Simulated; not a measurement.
Records of electronic-structure calculations.

```cif
data_ti2co
_symmetry_space_group_name_H-M 'P4/mmm'
_symmetry_Int_Tables_number 123
_cell_length_a 3.0395
_cell_length_b 3.0395
_cell_length_c 4.3078
_cell_angle_alpha 90.000
_cell_angle_beta 90.000
_cell_angle_gamma 90.000
_cell_volume 39.80
loop_
_atom_site_label
_atom_site_type_symbol
_atom_site_symmetry_multiplicity
_atom_site_Wyckoff_symbol
_atom_site_fract_x
_atom_site_fract_y
_atom_site_fract_z
_atom_site_occupancy
Ti1 Ti 1 a 0.00000 0.00000 0.00000 1
C1 C 1 c 0.50000 0.50000 0.00000 1
Ti2 Ti 1 d 0.50000 0.50000 0.50000 1
O1 O 1 b 0.00000 0.00000 0.50000 1
_calc_subject 'Phonon-limited resistivity of Ti2CO (TiC-TiO rocksalt ordered along 001)'
_calc_method 'DFT PBE, scalar-relativistic, plane waves, PAW'
_calc_program 'unnamed code'
_calc_settings_of_one_run 'cutoff 420 eV, 9×9×6 k-mesh, Methfessel-Paxton occupations, smearing width 0.2 eV, 16×16×12 scattering mesh, 3×3×2 q-mesh'
_calc_cost '9 runs, 25 min in all on 4 threads of Arm Neoverse V1, shared host (the runs of this entry)'
_calc_notes 'The structure was built from a prototype and need not be the compound’s stable phase. This run has no spin polarisation, although Ti can carry a moment. The crystal may be a metal at this level alone. The resistivity is not converged: the component that moves most changes by 12 % between the two finest meshes at 300 K. The structure is a hand-built model. This may be a metal at this level alone: the functional, the spin order or a missing U can close a gap that the real material has. In the run quoted no mode is imaginary at the wavevectors of the 3×3×2 mesh; wavevectors off that mesh are interpolated. Only scattering by harmonic phonons counts; impurities, grain boundaries and thermal expansion are left out. The structure was built by hand as an ordered model, and its stability against other phases was not tested.'
_calc_run 'PBE, q 3×3×2, k 9×9×6, scattering 16×16×12'
_calc_coupling_constant_lambda '0.745'
_calc_log_mean_phonon_energy_omega_log '29.7 meV'
_calc_states_at_the_fermi_level '0.902 states/eV/spin/cell'
_calc_resistivity_at_300_k '25.5, 25.5, 21.1 μΩ cm (xx, yy, zz)'
_calc_drude_plasma_energy '5.91, 5.91, 6.33 eV (xx, yy, zz)'
_calc_resistivity_times_mean_free_path '7.88, 7.88, 7.19 × 10⁻¹⁶ Ω m² (xx, yy, zz)'
_calc_hall_coefficient_at_300_k '-10, -10, -7.2 (field along x, y, z) × 10⁻¹¹ m³/C'
_calc_change_between_its_two_finest_scattering_meshes 'λ 4 %, resistivity at 300 K 12 %'
_calc_time_of_that_run '13 min'
```

[Logs are printed without paths, hosts, clocks, repeated set-up lines and the standing remarks that a program may print on its own settings, such as how far it seeks lower states.]

[Hosts, paths, dates, database ids (printed as entryN), source tags and the programs' standing remarks are cut or masked in the printed files.]
